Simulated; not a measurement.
## Core levels in a random alloy: Mg7Zr (Zr on 12 % of the Mg sites, one arrangement)

Wanted: how composition and neighbours shift and broaden the core lines of Mg7Zr (Zr on 12 % of the Mg sites, one arrangement).

Main program and level: unnamed code; DFT, r2SCAN, plane-wave PAW, default files, scalar-relativistic.

## 1. Starting point

The structure is orthorhombic, space group Pmm2 (No. 25). Conventional cell: a = 5.194 Å, b = 6.385 Å, c = 5.530 Å, α = 90.00°, β = 90.00°, γ = 90.00°. Mg has 10 Mg at 3.18 to 3.19 Å and 2 Zr at 3.18 Å nearest. Nearest to Mg lie 2 Zr at 3.18 Å and 10 Mg at 3.18 to 3.19 Å. Mg has 12 Mg at 3.18 to 3.19 Å nearest. Mg has 10 Mg at 3.18 to 3.19 Å and 2 Zr at 3.19 Å nearest. Nearest to Mg lie 10 Mg at 3.18 to 3.19 Å and 2 Zr at 3.19 Å. Nearest to Zr lie 12 Mg at 3.18 to 3.19 Å. It derives from Mg. How the cell was made: random alloy; site: Mg; solute: Zr; fraction 0.125; sites picked by the rule 'random', which a small cell need not show; lattice typed at the start. Farther neighbours are not listed.

## 2. Relaxation

Atoms near a foreign or missing neighbour move off the ideal sites, so they are relaxed first.

File input.yaml:

```yaml
crystal:
  lattice:
    - [-4.7890704451, 2.7649711107, 5.1944149656]
    - [-4.7890704451, 2.7649711107, -5.1944149656]
    - [-3.1927136301, -5.5299422213, 5.1944149656]
  atoms:
    - { symbol: Mg, position: [0.875, 0.625, 0.75] }
    - { symbol: Mg, position: [0.375, 0.125, 0.75] }
    - { symbol: Mg, position: [0.25, 0.75, 0.5] }
    - { symbol: Mg, position: [0.75, 0.25, 0.5] }
    - { symbol: Mg, position: [0.625, 0.875, 0.25] }
    - { symbol: Mg, position: [0.125, 0.375, 0.25] }
    - { symbol: Mg, position: [0.5, 0.5, 0.0] }
    - { symbol: Mg, position: [0.0, 0.0, 0.0] }
    - { symbol: Mg, position: [0.3333333333, 0.3333333333, 0.5] }
    - { symbol: Mg, position: [0.8333333333, 0.8333333333, 0.5] }
    - { symbol: Mg, position: [0.7083333333, 0.4583333333, 0.25] }
    - { symbol: Mg, position: [0.2083333333, 0.9583333333, 0.25] }
    - { symbol: Mg, position: [0.0833333333, 0.5833333333, 0.0] }
    - { symbol: Mg, position: [0.5833333333, 0.0833333333, 0.0] }
    - { symbol: Zr, position: [0.9583333333, 0.2083333333, 0.75] }
    - { symbol: Zr, position: [0.4583333333, 0.7083333333, 0.75] }
kpoints:
  mp_grid: { grid: [4, 4, 4] }
scf:
  occupations: { method: fermi_dirac, width: 0.08 }
  n_extra_bands: 16
hamiltonian:
  xc: r2scan
  pseudopotentials: { kind: paw }
output:
  forces: true
relax:
  f_tol: 0.04
  max_steps: 35
```

Run with:

```sh
$ dft run input.yaml --threads 4 --pin off --max-ram 14336MiB --backend cpu --events-out ev --progress --plain --runs-dir out
```

Numbers of over 12 decimals in the logs are rounded to 6 here.

The program printed:

```text
scf.n_extra_bands = 16 over 82 filled bands (N_el = 164.0): the run solves 98 bands
Engine: dft, x86_64-unknown-linux-gnu
Pseudopotentials: kind: paw
Pseudopotential: Mg, paw, valence charge 10, recommended cutoff 500 eV (meta_gga), Mg.paw
Pseudopotential: Zr, paw, valence charge 12, recommended cutoff 500 eV (meta_gga), Zr.paw
Functional definition: r2SCAN
  parameter k0 = 0.174
  parameter k1 = 0.065
  parameter a1 = 4.9479
  exchange = r2scan_x(k0 = k0, k1 = k1, a1 = a1)
  correlation = r2scan_c
Crystal: 16 atoms, lattice volume = 366.840 Å³
Basis set: ecut = 500 eV, 9277 PW (Γ), exchange–correlation on 240×240×256 points (64 copies of the dense FFT grid, shifted against one another)
Bands: 98, of which v1, the nominal top of the filled ones, is band 82 counted from 1 (81 counted from 0)
Symmetry: 8 space group operations
Space group: Pmm2 (ITA 25), of the structure as read, at distance tolerance 7.2e-5 Å
k-points: 18 of 64 (time reversal used)
Non-local potential: Mg, projectors of the file, l = 0: 3, l = 1: 2, l = 2: 1
Non-local potential: Zr, projectors of the file, l = 0: 3, l = 1: 2, l = 2: 2, l = 3: 2
PAW form: soft (Blöchl's): semilocal exchange-correlation on the pseudo side does not see the compensation charge
PAW frozen core: Mg, regenerated for the run's functional (the file was generated under x = pbe(κ = 0.804, μ = 0.219515), c = pbe(β = 0.066725))
PAW frozen core: Zr, regenerated for the run's functional (the file was generated under x = pbe(κ = 0.804, μ = 0.219515), c = pbe(β = 0.066725))
PAW one-centre angular grid: Mg, 302 points (default); XC on 224 Gauss nodes
PAW one-centre angular grid: Zr, 590 points (default); XC on 160 Gauss nodes
Initial density: superposition of atomic densities (neutral atoms: chi_scale 0, normalization atom), corrected by the library's trained network
Initial wavefunctions: pseudopotential atomic-orbital guess
Functional: x = r2scan, c = r2scan; τ floored in thin density (d = 2e-4 eV/Å³)
SCF iter   1: F=—  HF=-35358.548633 eV  |F-HF|=—  |Δ(HF+E_count)|=         —  Δρ=9.12e-3  dr2=5.67e-1  dr2_τ=1.25e-2  ethr=1.77e-3  ⟨swp⟩=6.9  Hψ=6529  notcnv=0  defer=4
preconditioner: auto → Kerker (q_TF=auto, 2.386 Å⁻¹)  [metal: Δε(μ)=0.008 eV  Ē_g=4.391 eV  σ=0.080 eV  W_gap=0.02  n_scr=78 (ndim 8)  ℏωp=11.6 eV  f_vac=0.000  D(μ)=8.48/eV (n_scr^D=60)]
SCF iter   2: F=—  HF=-35358.587497 eV  |F-HF|=—  |Δ(HF+E_count)|=   3.89e-2  Δρ=3.63e-3  dr2=4.61e-2  dr2_τ=8.25e-3  ethr=3.46e-4  ⟨swp⟩=2.8  Hψ=2785  notcnv=0  defer=29
SCF iter   3: F=—  HF=-35358.594086 eV  |F-HF|=—  |Δ(HF+E_count)|=   6.59e-3  Δρ=1.45e-3  dr2=8.64e-3  dr2_τ=2.16e-4  ethr=2.81e-5  ⟨swp⟩=2.0  Hψ=2962  notcnv=0  defer=29
SCF iter   4: F=—  HF=-35358.596924 eV  |F-HF|=—  |Δ(HF+E_count)|=   2.84e-3  Δρ=3.47e-4  dr2=6.75e-4  dr2_τ=2.01e-5  ethr=5.27e-6  ⟨swp⟩=2.0  Hψ=2105  notcnv=0  defer=29
iter 5 did not close the SCF: its close was put off for the readings that it lacked (scf_convergence_deferred on its scf_iter line)
SCF iter   5: F=-35358.596943 eV  HF=-35358.596943 eV  |F-HF|=3.48e-7  |Δ(HF+E_count)|=   1.89e-5  Δρ=7.96e-5  dr2=2.23e-5  dr2_τ=8.82e-7  ethr=4.12e-7  ⟨swp⟩=2.1  Hψ=2981  notcnv=0  defer=29
SCF iter   6: F=-35358.596948 eV  HF=-35358.596948 eV  |F-HF|=8.39e-8  |Δ(HF+E_count)|=   4.93e-6  Δρ=1.41e-5  dr2=1.13e-6  dr2_τ=5.55e-8  ethr=1.36e-8  ⟨swp⟩=3.0  Hψ=6419  notcnv=0
SCF 1 converged in 6 iterations: F = -35358.596948 eV  dr2 = 1.13e-6
  greatest PAW one-centre occupation: 1.000 electrons in one spin orbital (limit 2), on the Mg atom at site 3 (counted from 0), in its partial waves of l = 0
relax step   1: F+E_penalty+E_count = -35358.59694783 eV  Δ(F+E_penalty+E_count) = +0.000e0 eV  max|allowed force component| = 2.742e-1 eV/Å  Δτ_max = 0.0000 Å  (6 SCF iters, dr2 threshold 4.00e-5 eV, accepted)
Initial density: handed on by an earlier stage of this run
Initial wavefunctions: those handed on with the density
iter 1 solved again at ethr=1.26e-5 eV; its pass at ethr=3.10e-3 eV (dr2=2.06e-2 eV) is discarded
SCF iter   1: F=—  HF=-35358.315209 eV  |F-HF|=—  |Δ(HF+E_count)|=         —  Δρ=1.45e-3  dr2=1.82e-2  dr2_τ=2.21e-1  ethr=1.26e-5  ⟨swp⟩=2.0  Hψ=5932  notcnv=0  defer=20
preconditioner: auto → Kerker (q_TF=auto, 2.386 Å⁻¹)  [metal: Δε(μ)=0.049 eV  Ē_g=4.347 eV  σ=0.080 eV  W_gap=0.15  n_scr=78 (ndim 8)  ℏωp=11.6 eV  f_vac=0.000  D(μ)=8.89/eV (n_scr^D=60)]
SCF iter   2: F=—  HF=-35358.646933 eV  |F-HF|=—  |Δ(HF+E_count)|=   3.32e-1  Δρ=1.02e-3  dr2=6.31e-3  dr2_τ=1.26e-4  ethr=1.11e-5  ⟨swp⟩=2.0  Hψ=3468  notcnv=0  defer=20
SCF iter   3: F=—  HF=-35358.646366 eV  |F-HF|=—  |Δ(HF+E_count)|=   5.67e-4  Δρ=3.25e-4  dr2=1.09e-3  dr2_τ=9.19e-5  ethr=3.85e-6  ⟨swp⟩=2.0  Hψ=2054  notcnv=0  defer=20
SCF iter   4: F=—  HF=-35358.646501 eV  |F-HF|=—  |Δ(HF+E_count)|=   1.35e-4  Δρ=1.68e-4  dr2=5.34e-5  dr2_τ=4.70e-6  ethr=6.64e-7  ⟨swp⟩=2.0  Hψ=2050  notcnv=0  defer=22
SCF iter   5: F=—  HF=-35358.646502 eV  |F-HF|=—  |Δ(HF+E_count)|=   5.47e-7  Δρ=4.77e-5  dr2=1.79e-5  dr2_τ=1.34e-6  ethr=3.26e-8  ⟨swp⟩=2.1  Hψ=2976  notcnv=0  defer=23
SCF iter   6: F=-35358.646501 eV  HF=-35358.646501 eV  |F-HF|=9.88e-8  |Δ(HF+E_count)|=   6.23e-7  Δρ=2.09e-5  dr2=1.75e-6  dr2_τ=6.44e-8  ethr=2.87e-9  ⟨swp⟩=3.0  Hψ=5509  notcnv=0
SCF 2 converged in 6 iterations: F = -35358.646501 eV  dr2 = 1.75e-6
  greatest PAW one-centre occupation: 1.000 electrons in one spin orbital (limit 2), on the Mg atom at site 7 (counted from 0), in its partial waves of l = 0
relax step   2: F+E_penalty+E_count = -35358.64650105 eV  Δ(F+E_penalty+E_count) = -4.955e-2 eV  max|allowed force component| = 2.021e-2 eV/Å  Δτ_max = 0.0923 Å  (6 SCF iters, dr2 threshold 4.70e-6 eV, accepted)
iter 1 solved again at ethr=1.07e-9 eV; its pass at ethr=3.10e-3 eV (dr2=1.75e-6 eV) is discarded
SCF iter   1: F=—  HF=-35358.646501 eV  |F-HF|=—  |Δ(HF+E_count)|=         —  Δρ=2.09e-5  dr2=1.75e-6  dr2_τ=6.44e-8  ethr=1.07e-9  ⟨swp⟩=1.0  Hψ=4239  notcnv=0  defer=29
preconditioner: auto → Kerker (q_TF=auto, 2.386 Å⁻¹)  [metal: Δε(μ)=0.025 eV  Ē_g=4.348 eV  σ=0.080 eV  W_gap=0.08  n_scr=78 (ndim 8)  ℏωp=11.6 eV  f_vac=0.000  D(μ)=8.86/eV (n_scr^D=60)]
SCF iter   2: F=—  HF=-35358.646501 eV  |F-HF|=—  |Δ(HF+E_count)|=   3.74e-7  Δρ=1.39e-5  dr2=9.77e-7  dr2_τ=2.10e-8  ethr=1.07e-9  ⟨swp⟩=1.0  Hψ=1735  notcnv=0  defer=29
SCF iter   3: F=-35358.646501 eV  HF=-35358.646501 eV  |F-HF|=1.98e-8  |Δ(HF+E_count)|=   1.40e-7  Δρ=2.19e-6  dr2=3.53e-8  dr2_τ=2.54e-9  ethr=6.10e-11  ⟨swp⟩=3.0  Hψ=6594  notcnv=0
SCF 3 converged in 3 iterations: F = -35358.646501 eV  dr2 = 3.53e-8
relax step   3: F+E_penalty+E_count = -35358.64650145 eV  Δ(F+E_penalty+E_count) = -3.952e-7 eV  max|allowed force component| = 2.026e-2 eV/Å  Δτ_max = 0.0000 Å  (3 SCF iters, accepted)
iter 1 solved again at ethr=2.20e-11 eV; its pass at ethr=3.10e-3 eV (dr2=3.60e-8 eV) is discarded
SCF iter   1: F=—  HF=-35358.646501 eV  |F-HF|=—  |Δ(HF+E_count)|=         —  Δρ=2.18e-6  dr2=3.53e-8  dr2_τ=2.54e-9  ethr=2.20e-11  ⟨swp⟩=1.0  Hψ=5514  notcnv=0  defer=27
SCF iter   2: F=-35358.646501 eV  HF=-35358.646501 eV  |F-HF|=7.09e-9  |Δ(HF+E_count)|=   4.42e-9  Δρ=1.33e-6  dr2=1.49e-8  dr2_τ=2.21e-10  ethr=2.15e-11  ⟨swp⟩=3.0  Hψ=4548  notcnv=0
SCF 4 converged in 2 iterations: F = -35358.646501 eV  dr2 = 1.49e-8
SCF converged after 2 iterations
Free energy (F): -35358.646501 eV
Harris-Foulkes:  -35358.646501 eV  (|F-HF|=7.09e-9)
Internal energy: -35358.451810 eV  (E = F + TS)
E sigma→0 (E₀):  -35358.549156 eV
Entropy (-TS):   -0.194692 eV (-12.168 meV/atom)
Fermi energy:    6.605236 eV
--- Per-component energies (eV) ---
  E_band       = -5432.385203
  E_kinetic    = 1699.709324
  E_local      = -23975.974427  (includes V_loc(G=0)·N_el)
  E_nonlocal   = 1503.366852
  E_hartree    = 8500.834015
  E_xc         = -677.759624
  E_vxc        = -954.463317  (∫ρ·V_xc dr)
  E_paw        = -10088.689507  (= ΣΔE_a)
  E_vpaw       = -766.693998  (= ΣTr[D̂ρ^β])
  E_aug_tail   = -0.000001  (compensation charges beyond the density's cutoff)
  E_vtau       = 60.003981  (kinetic-family band-sum trace: ∫τ·v_τ [+ j·A + Jᵃ·Aᵃ] dr)
  E_ewald      = -12319.242045
  E_core_change = -0.696397  (= ΣΔE_core)
  E_smearing   = -0.194692  (= −TS)
  E_closure    = -0.000000  (closes the sum)
  Σ components = -35358.646501   (vs F -35358.646501, Δ=0.00e0)
--- Forces (eV/Å), atoms counted from 1 ---
  atom   1  Mg    -0.01285241     0.00742034    -0.00000000
  atom   2  Mg    -0.01285241     0.00742034    -0.00000000
  atom   3  Mg     0.01345034    -0.00170985    -0.00000000
  atom   4  Mg     0.01345034    -0.00170985    -0.00000000
  atom   5  Mg    -0.00281985     0.00162804    -0.00000000
  atom   6  Mg    -0.00281985     0.00162804    -0.00000000
  atom   7  Mg     0.00820595    -0.01079341     0.00000000
  atom   8  Mg     0.00820595    -0.01079341     0.00000000
  atom   9  Mg    -0.00577409     0.01582184     0.00000000
  atom  10  Mg    -0.00577409     0.01582184     0.00000000
  atom  11  Mg    -0.00385405     0.00222514     0.00000000
  atom  12  Mg    -0.00385405     0.00222514    -0.00000000
  atom  13  Mg    -0.01658916    -0.00291041    -0.00000000
  atom  14  Mg    -0.01658916    -0.00291041    -0.00000000
  atom  15  Zr     0.02025099    -0.01169191    -0.00000000
  atom  16  Zr     0.02025099    -0.01169191    -0.00000000
  max |Σ_I F_I| component: 3.54e-5 eV/Å
--- Relaxed structure (3 steps of the walk, 3 accepted, 0 SCFs on fresh bases) ---
  F+E_penalty+E_count = -35358.64650145 eV   max|allowed force component| = 2.026e-2 eV/Å
  atoms:
    - { symbol: Mg, position: [0.878439, 0.628439, 0.75] }
    - { symbol: Mg, position: [0.378439, 0.128439, 0.75] }
    - { symbol: Mg, position: [0.251469, 0.751476, 0.500007] }
    - { symbol: Mg, position: [0.751469, 0.251476, 0.500007] }
    - { symbol: Mg, position: [0.616658, 0.866658, 0.250000] }
    - { symbol: Mg, position: [0.116658, 0.366658, 0.25] }
    - { symbol: Mg, position: [0.501476, 0.501469, -6.952094218026783e-6] }
    - { symbol: Mg, position: [0.00147567, 0.00146871, -6.9520942180981236e-6] }
    - { symbol: Mg, position: [0.332320, 0.336936, 0.504617] }
    - { symbol: Mg, position: [0.832320, 0.836936, 0.504617] }
    - { symbol: Mg, position: [0.705104, 0.455104, 0.250000] }
    - { symbol: Mg, position: [0.205104, 0.955104, 0.250000] }
    - { symbol: Mg, position: [0.086936, 0.582320, -0.00461656] }
    - { symbol: Mg, position: [0.586936, 0.082320, -0.00461656] }
    - { symbol: Zr, position: [0.960932, 0.210932, 0.750000] }
    - { symbol: Zr, position: [0.460932, 0.710932, 0.75] }
```

Run time: 2.4 min. Hardware: 4 threads of AMD EPYC (Zen 3), shared host; peak memory 2.1 GiB.

The steps of the relaxation:

| step | energy less that of the first step (eV) | largest force component (eV/Å) |
| --- | --- | --- |
| 1 | 0.0000 | 0.2742 |
| 2 | -0.0496 | 0.0202 |
| 3 | -0.0496 | 0.0203 |

The run keeps the 8 symmetry operations that it works with, so distortions that break them were not tested.

The atoms that moved most (Å):

| atom | dx | dy | dz | length |
| --- | --- | --- | --- | --- |
| Mg6 | 0.080 | -0.046 | 0.000 | 0.092 |
| Mg5 | 0.080 | -0.046 | 0.000 | 0.092 |
| Mg1 | -0.033 | 0.019 | 0.000 | 0.038 |
| Mg2 | -0.033 | 0.019 | 0.000 | 0.038 |
| Mg11 | 0.031 | -0.018 | 0.000 | 0.036 |
| Mg12 | 0.031 | -0.018 | 0.000 | 0.036 |
| Mg13 | 0.002 | 0.033 | 0.000 | 0.033 |
| Mg14 | 0.002 | 0.033 | 0.000 | 0.033 |

Numbers from this step:

| Quantity | Value |
| --- | --- |
| free energy | -35358.6465 eV |
| energy at zero smearing | -35358.5492 eV |
| smearing term TS | 0.1947 eV |
| Fermi energy | 6.605 eV |
| symmetry operations | 8 |

The relaxation ends 3.1 meV an atom lower, with a largest force component of 0.020 eV/Å.

(Continued in part 2 of 4.)

[Logs are printed without paths, hosts, clocks, repeated set-up lines and the standing remarks that a program may print on its own settings, such as how far it seeks lower states.]

[Hosts, paths, dates, database ids (printed as entryN), source tags and the programs' standing remarks are cut or masked in the printed files.]

[Maps of the electrostatic potential energy from the program leave out the sawtooth potential of an applied field or a dipole correction, so their vacuum need not be flat; work functions include it.]
